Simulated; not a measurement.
# Lattice dynamics of (GaN)3(ZnO)1 [0001] superlattice, started as wurtzite, part 2 of 2

Wanted: phonon frequencies of (GaN)3(ZnO)1 [0001] superlattice, started as wurtzite and what follows from them.

DFT PBEsol, scalar-relativistic, plane waves, PAW.

So far. Step 4 (Relaxing to small forces for the phonons): The largest force component left is 0.83 meV/Å and the pressure is 0.001 GPa, within the tolerances set. The cell now holds 11.78 Å³/atom. The relaxed cell has a = 3.219, c = 10.504 Å (conventional setting).

The structure was built from a prototype and need not be the compound's stable phase.

### Step 5. Zone-centre response

The zone centre is the only wavevector solved here; it holds the modes that light can see, as far as symmetry allows. No field response is asked, since the mesh shows no gap.

Input file input.yaml:

```yaml
crystal:
  lattice:
    - [3.2190288193, 0.0, 0.0]
    - [-1.6095144096, 2.787760733, 0.0]
    - [0.0, 0.0, 10.5044709409]
  atoms:
    - { symbol: Ga, position: [0.3333333333, 0.6666666667, 0.0063927893] }
    - { symbol: Ga, position: [0.6666666667, 0.3333333333, 0.2544543229] }
    - { symbol: Ga, position: [0.3333333333, 0.6666666667, 0.5026828539] }
    - { symbol: "N", position: [0.3333333333, 0.6666666667, 0.1882687081] }
    - { symbol: "N", position: [0.6666666667, 0.3333333333, 0.4359581757] }
    - { symbol: "N", position: [0.3333333333, 0.6666666667, 0.6853758477] }
    - { symbol: O, position: [0.6666666667, 0.3333333333, 0.9512980075] }
    - { symbol: Zn, position: [0.6666666667, 0.3333333333, 0.725569295] }
kpoints:
  mp_grid: { grid: [12, 12, 4] }
hamiltonian:
  xc: pbesol
scf:
  occupations: { method: methfessel_paxton, width: 0.2 }
output:
  eigenvalues: true
phonons:
  method: dfpt
```

Run with:

```
> dft run input.yaml --threads 8 --pin off --max-ram 14336MiB --backend cpu --events-out ev --progress --plain --runs-dir out
```

Numbers of over 12 decimals in the logs are rounded to 6 here.

Output:

```text
[...]
Crystal: 8 atoms, lattice volume = 94.266 Å³
Basis set: ecut = 420 eV, 1895 PW (Γ), exchange–correlation on 48×48×144 points (8 copies of the dense FFT grid, shifted against one another)
Bands: 44, of which v1, the nominal top of the filled ones, is band 36 counted from 1 (35 counted from 0)
Symmetry: 6 space group operations
k-points: 164 of 576 (irreducible under 2 space group operations, time reversal used)
[...]
SCF iter   1: F=—  HF=-16209.336606 eV  |F-HF|=—  |Δ(HF+E_count)|=         —  Δρ=1.39e-2  dr2=1.81e-1  ethr=1.77e-3  ⟨swp⟩=5.7  Hψ=26163  notcnv=0
[...]
SCF iter  13: F=-16209.287982 eV  HF=-16209.287982 eV  |F-HF|=1.82e-12  |Δ(HF+E_count)|=  4.18e-11  S|Δr|=    0.00e0  Δρ=1.03e-7  dr2=9.84e-12  ethr=1.00e-12  ⟨swp⟩=9.6  Hψ=37588  notcnv=0
SCF 1 converged in 13 iterations: F = -16209.287982 eV  dr2 = 9.84e-12
[...]
DFPT response loops at Γ: preconditioner auto → Kerker (q_TF=auto, 2.608 Å⁻¹) (partly filled bands, converged f_vac=0.015); β = 1.00, the filter's whole step (`scf.mixing.beta` (0.50) is not read by the response loops under this deck's `scf.mixing.preconditioner`; to damp them name `kerker` or `kerker_dos`, under which they read `scf.mixing.beta`, and type it under 1.00, their step now; both keys bind the ground state too); Broyden in place of MSR1
SCF converged after 13 iterations
[...]
Free energy (F): -16209.287982 eV
[...]
Internal energy: -16209.281208 eV  (E = F + TS)
E sigma→0 (E₀):  -16209.286288 eV
Entropy (-TS):   -0.006774 eV (-0.847 meV/atom)
Fermi energy:    10.402952 eV
[...]
--- Band table (eV; the first three rows and the last of 164) ---
  k-point 0: bands = [... 32 lower, 8.5732, 8.5732, 9.0252, 10.7906, 10.7906, 11.8121, 12.6570, 14.0407, ... 4 higher]
  k-point 1: bands = [... 32 lower, 8.5745, 8.5745, 9.4920, 10.7908, 10.7908, 11.6647, 12.6289, 14.1007, ... 4 higher]
  k-point 2: bands = [... 32 lower, 8.5756, 8.5756, 9.8288, 10.7908, 10.7908, 11.4867, 12.6081, 14.1539, ... 4 higher]
  k-point 163: bands = [... 32 lower, 6.1555, 7.2022, 7.7669, 8.2694, 13.0179, 13.7711, 14.9345, 15.0535, ... 4 higher]
--- Phonons (Γ-DFPT): 16 representative perturbations + reference, on 164 of 576 k-points (Σ response iterations 65) ---
  k mesh reduced under 2 symmetry operations, with k and −k counted as one. Each operation leaves every solved perturbation unchanged. A smaller set is not used because it would not reduce the number of displacements times k-points to solve
  ASR residual: 6.689e-5 → 0.000e0 eV/Å²; symmetrization residual: 8.595e-6 eV/Å²
  ASR residual per site (eV/Å²): 2.43e-5 8.59e-6 2.22e-5 3.11e-5 6.69e-5 1.80e-5 5.59e-5 2.90e-5
  Γ frequencies (cm⁻¹): 0.00 0.00 0.00 71.14 71.14 99.07 99.07 123.14 123.14 142.85 208.30 288.85 379.12 443.79 443.79 481.12 481.12 487.93 487.93 563.79 563.79 573.96 655.21 711.22
  non-analytic LO–TO correction: not included (Born effective charges unavailable; polar crystals: no LO–TO splitting at Γ)
```

Wall time 1.8 min (8 threads of Intel Xeon 6975P-C (Granite Rapids), shared host); peak memory 2.7 GiB.

Reading the cycles: dr2 is the Hartree energy of the density residual (eV), the measure of convergence; HF is the Harris–Foulkes estimate of the energy, which meets the free energy F at convergence.

This step gave:

```yaml
sum_rule_residual_before_enforcement: 6.69e-5 eV/Å²
point_group: 3m
highest_optical_mode_at_the_zone_centre_no_lo_to_term: 711.2 cm⁻¹
lowest_optical_zone_centre_mode: 71.14 cm⁻¹
```

Patterns of degenerate modes are one choice out of their space. The modes at Γ (shares of kinetic energy by element, %):

| mode | frequency (cm⁻¹) | symmetry | Ga % | N % | O % | Zn % |
| --- | --- | --- | --- | --- | --- | --- |
| 1 | 0.0 | acoustic | 63 | 13 | 5 | 20 |
| 2 | 0.0 | acoustic | 63 | 13 | 5 | 20 |
| 3 | 0.0 | acoustic | 63 | 13 | 5 | 20 |
| 4 | 71.1 | E | 44 | 10 | 6 | 40 |
| 5 | 71.1 | E | 44 | 10 | 6 | 40 |
| 6 | 99.1 | E | 67 | 10 | 5 | 18 |
| 7 | 99.1 | E | 67 | 10 | 5 | 18 |
| 8 | 123.1 | E | 82 | 10 | 2 | 6 |
| 9 | 123.1 | E | 82 | 10 | 2 | 6 |
| 10 | 142.8 | A1 | 33 | 5 | 7 | 55 |
| 11 | 208.3 | A1 | 66 | 7 | 4 | 23 |
| 12 | 288.9 | A1 | 78 | 7 | 14 | 1 |
| 13 | 379.1 | A1 | 31 | 4 | 64 | 0 |
| 14 | 443.8 | E | 17 | 1 | 82 | 0 |
| 15 | 443.8 | E | 17 | 1 | 82 | 0 |
| 16 | 481.1 | E | 15 | 85 | 0 | 0 |
| 17 | 481.1 | E | 15 | 85 | 0 | 0 |
| 18 | 487.9 | E | 12 | 87 | 1 | 0 |
| 19 | 487.9 | E | 12 | 87 | 1 | 0 |
| 20 | 563.8 | E | 0 | 85 | 0 | 15 |
| 21 | 563.8 | E | 0 | 85 | 0 | 15 |
| 22 | 574.0 | A1 | 12 | 81 | 6 | 0 |
| 23 | 655.2 | A1 | 11 | 89 | 0 | 0 |
| 24 | 711.2 | A1 | 6 | 94 | 0 | 0 |

Displacements in mode 4 (71.1 cm⁻¹), the largest set to 1:
```
Ga1 -0.51 -0.83  0.00
Ga2 -0.28 -0.45  0.00
Ga3  0.23  0.37  0.00
N4  -0.29 -0.48  0.00
N5   0.17  0.28  0.00
N6   0.58  0.94  0.00
O7  -0.48 -0.78  0.00
Zn8  0.61  1.00  0.00
```

Displacements in mode 12 (288.9 cm⁻¹), the largest set to 1:
```
Ga1  0.00  0.00 -0.26
Ga2  0.00  0.00  0.96
Ga3  0.00  0.00 -0.57
N4   0.00  0.00  0.19
N5   0.00  0.00  0.30
N6   0.00  0.00 -0.69
O7   0.00  0.00 -1.00
Zn8  0.00  0.00  0.16
```

Before it was imposed, the acoustic sum rule was missed by 6.7e-5 eV/Å². Small misses are needed for a sound result but don't prove that mesh and cutoff are converged. The lowest optical mode is real, 71.1 cm⁻¹.

### Step 6. Another isotope, element Ga, natural mass 69.723 amu

An isotope changes the mass and not the force constants, so no new electronic calculation is needed; the shifts show which modes move this element.

The same force constants with the mass of Ga changed from 69.723 to 70.925 u (phonopy, no LO-TO term). Both lists are sorted by frequency; levels can cross, so a row need not hold one and the same mode. Modes under 3 cm⁻¹ are left out. Isotope shifts, by row:

| q | rank | natural mass (cm⁻¹) | changed mass (cm⁻¹) |
| --- | --- | --- | --- |
| 0 0 0 | 4 | 71.14 | 70.87 |
| 0 0 0 | 5 | 71.14 | 70.87 |
| 0 0 0 | 6 | 99.07 | 98.5 |
| 0 0 0 | 7 | 99.07 | 98.5 |
| 0 0 0 | 8 | 123.1 | 122.3 |
| 0 0 0 | 9 | 123.1 | 122.3 |
| 0 0 0 | 10 | 142.8 | 142.4 |
| 0 0 0 | 11 | 208.3 | 207.1 |
| 0 0 0 | 12 | 288.9 | 286.9 |
| 0 0 0 | 13 | 379.1 | 378.1 |
| 0 0 0 | 14 | 443.8 | 443.1 |
| 0 0 0 | 15 | 443.8 | 443.1 |
| 0 0 0 | 16 | 481.1 | 480.5 |
| 0 0 0 | 17 | 481.1 | 480.5 |
| 0 0 0 | 18 | 487.9 | 487.4 |
| 0 0 0 | 19 | 487.9 | 487.4 |
| 0 0 0 | 20 | 563.8 | 563.8 |
| 0 0 0 | 21 | 563.8 | 563.8 |
| 0 0 0 | 22 | 574 | 573.4 |
| 0 0 0 | 23 | 655.2 | 654.6 |
| 0 0 0 | 24 | 711.2 | 710.9 |

A mode of this element alone would shift by -0.85 %. The highest zone-centre frequency without the field goes from 711.2 to 710.9 cm⁻¹ (-0.1 %). The product of the frequency ratios over all optical modes at Γ is 0.941; the product rule, (m/m′)^(3k/2) (M′/M)^(3/2) with k = 3 such atoms and M the mass of the cell, gives 0.941.

### Step 7. Isotope substitution, element N, natural mass 14.007 amu

The same for N, from 14.01 to 15.00 u.

The same force constants with the mass of N changed from 14.007 to 15.000 u (phonopy, no LO-TO term). Both lists are sorted by frequency; levels can cross, so a row need not hold one and the same mode. Modes under 3 cm⁻¹ are left out. Isotope shifts, by row:

| q | rank | natural mass (cm⁻¹) | changed mass (cm⁻¹) |
| --- | --- | --- | --- |
| 0 0 0 | 4 | 71.14 | 70.89 |
| 0 0 0 | 5 | 71.14 | 70.89 |
| 0 0 0 | 6 | 99.07 | 98.73 |
| 0 0 0 | 7 | 99.07 | 98.73 |
| 0 0 0 | 8 | 123.1 | 122.7 |
| 0 0 0 | 9 | 123.1 | 122.7 |
| 0 0 0 | 10 | 142.8 | 142.6 |
| 0 0 0 | 11 | 208.3 | 207.8 |
| 0 0 0 | 12 | 288.9 | 288.1 |
| 0 0 0 | 13 | 379.1 | 378.6 |
| 0 0 0 | 14 | 443.8 | 443.6 |
| 0 0 0 | 15 | 443.8 | 443.6 |
| 0 0 0 | 16 | 481.1 | 467.4 |
| 0 0 0 | 17 | 481.1 | 467.4 |
| 0 0 0 | 18 | 487.9 | 473.8 |
| 0 0 0 | 19 | 487.9 | 473.8 |
| 0 0 0 | 20 | 563.8 | 547.8 |
| 0 0 0 | 21 | 563.8 | 547.8 |
| 0 0 0 | 22 | 574 | 558.3 |
| 0 0 0 | 23 | 655.2 | 635.6 |
| 0 0 0 | 24 | 711.2 | 688.8 |

A mode of this element alone would shift by -3.37 %. The highest zone-centre frequency without the field goes from 711.2 to 688.8 cm⁻¹ (-3.1 %). The product of the frequency ratios over all optical modes at Γ is 0.745; the product rule, (m/m′)^(3k/2) (M′/M)^(3/2) with k = 3 such atoms and M the mass of the cell, gives 0.745.

### Step 8. Isotope substitution, element O, natural mass 15.999 amu

The same for O, from 16.00 to 18.00 u.

The same force constants with the mass of O changed from 15.999 to 17.999 u (phonopy, no LO-TO term). Both lists are sorted by frequency; levels can cross, so a row need not hold one and the same mode. Modes under 3 cm⁻¹ are left out. Isotope shifts, by row:

| q | rank | natural mass (cm⁻¹) | changed mass (cm⁻¹) |
| --- | --- | --- | --- |
| 0 0 0 | 4 | 71.14 | 70.88 |
| 0 0 0 | 5 | 71.14 | 70.88 |
| 0 0 0 | 6 | 99.07 | 98.78 |
| 0 0 0 | 7 | 99.07 | 98.78 |
| 0 0 0 | 8 | 123.1 | 123 |
| 0 0 0 | 9 | 123.1 | 123 |
| 0 0 0 | 10 | 142.8 | 142.2 |
| 0 0 0 | 11 | 208.3 | 207.8 |
| 0 0 0 | 12 | 288.9 | 286.2 |
| 0 0 0 | 13 | 379.1 | 365.5 |
| 0 0 0 | 14 | 443.8 | 423.1 |
| 0 0 0 | 15 | 443.8 | 423.1 |
| 0 0 0 | 16 | 481.1 | 481.1 |
| 0 0 0 | 17 | 481.1 | 481.1 |
| 0 0 0 | 18 | 487.9 | 487.7 |
| 0 0 0 | 19 | 487.9 | 487.7 |
| 0 0 0 | 20 | 563.8 | 563.8 |
| 0 0 0 | 21 | 563.8 | 563.8 |
| 0 0 0 | 22 | 574 | 572 |
| 0 0 0 | 23 | 655.2 | 655.2 |
| 0 0 0 | 24 | 711.2 | 711.2 |

A mode of this element alone would shift by -5.72 %. The highest zone-centre frequency without the field goes from 711.2 to 711.2 cm⁻¹ (-0.0 %). The product of the frequency ratios over all optical modes at Γ is 0.846; the product rule, (m/m′)^(3k/2) (M′/M)^(3/2) with k = 1 such atoms and M the mass of the cell, gives 0.846.

### Step 9. Isotope substitution, element Zn, natural mass 65.38 amu

The same for Zn, from 65.38 to 67.92 u.

The same force constants with the mass of Zn changed from 65.380 to 67.925 u (phonopy, no LO-TO term). Both lists are sorted by frequency; levels can cross, so a row need not hold one and the same mode. Modes under 3 cm⁻¹ are left out. Isotope shifts, by row:

| q | rank | natural mass (cm⁻¹) | changed mass (cm⁻¹) |
| --- | --- | --- | --- |
| 0 0 0 | 4 | 71.14 | 70.59 |
| 0 0 0 | 5 | 71.14 | 70.59 |
| 0 0 0 | 6 | 99.07 | 98.73 |
| 0 0 0 | 7 | 99.07 | 98.73 |
| 0 0 0 | 8 | 123.1 | 123 |
| 0 0 0 | 9 | 123.1 | 123 |
| 0 0 0 | 10 | 142.8 | 141.3 |
| 0 0 0 | 11 | 208.3 | 207.4 |
| 0 0 0 | 12 | 288.9 | 288.8 |
| 0 0 0 | 13 | 379.1 | 379.1 |
| 0 0 0 | 14 | 443.8 | 443.8 |
| 0 0 0 | 15 | 443.8 | 443.8 |
| 0 0 0 | 16 | 481.1 | 481.1 |
| 0 0 0 | 17 | 481.1 | 481.1 |
| 0 0 0 | 18 | 487.9 | 487.9 |
| 0 0 0 | 19 | 487.9 | 487.9 |
| 0 0 0 | 20 | 563.8 | 562.2 |
| 0 0 0 | 21 | 563.8 | 562.2 |
| 0 0 0 | 22 | 574 | 573.9 |
| 0 0 0 | 23 | 655.2 | 655.2 |
| 0 0 0 | 24 | 711.2 | 711.2 |

A mode of this element alone would shift by -1.89 %. The highest zone-centre frequency without the field goes from 711.2 to 711.2 cm⁻¹ (+0.0 %). The product of the frequency ratios over all optical modes at Γ is 0.955; the product rule, (m/m′)^(3k/2) (M′/M)^(3/2) with k = 1 such atoms and M the mass of the cell, gives 0.955.

### Step 10. Outcome

| Quantity | Value |
| --- | --- |
| space group after relaxation (within 0.01 Å) | P3m1 |
| volume per atom | 11.8 Å³ |
| electronic character | no gap on this mesh |
| highest optical mode at the zone centre (no LO-TO term) | 711 cm⁻¹ |
| lowest optical zone-centre mode | 71.1 cm⁻¹ |
| imaginary modes at Γ (the only wavevector solved) | none |

What this shows: The structure is stable against zone-centre distortions, since no mode there is imaginary; other wavevectors were not solved, so zone-boundary instabilities are untested. The optical modes at Γ span 71 to 711 cm⁻¹. No dispersion was computed. The highest mode in this list at Γ, 711.2 cm⁻¹, is mostly motion of N (94 % of the kinetic energy). With no gap, or one that is small against the smearing, the frequencies hang on the k mesh and the smearing, most of all near Kohn anomalies. A semilocal functional can close a gap that the real compound would have, so the metallic treatment may be an artefact of the level. The starting cell was built on a prototype and not taken from a measurement, so the phase need not exist. These are harmonic frequencies at zero temperature: anharmonic shifts, linewidths and thermal expansion are left out.

[Logs are printed without paths, hosts, clocks, repeated set-up lines and the standing remarks that a program may print on its own settings, such as how far it seeks lower states.]

[Hosts, paths, dates, database ids (printed as entryN), source tags and the programs' standing remarks are cut or masked in the printed files.]
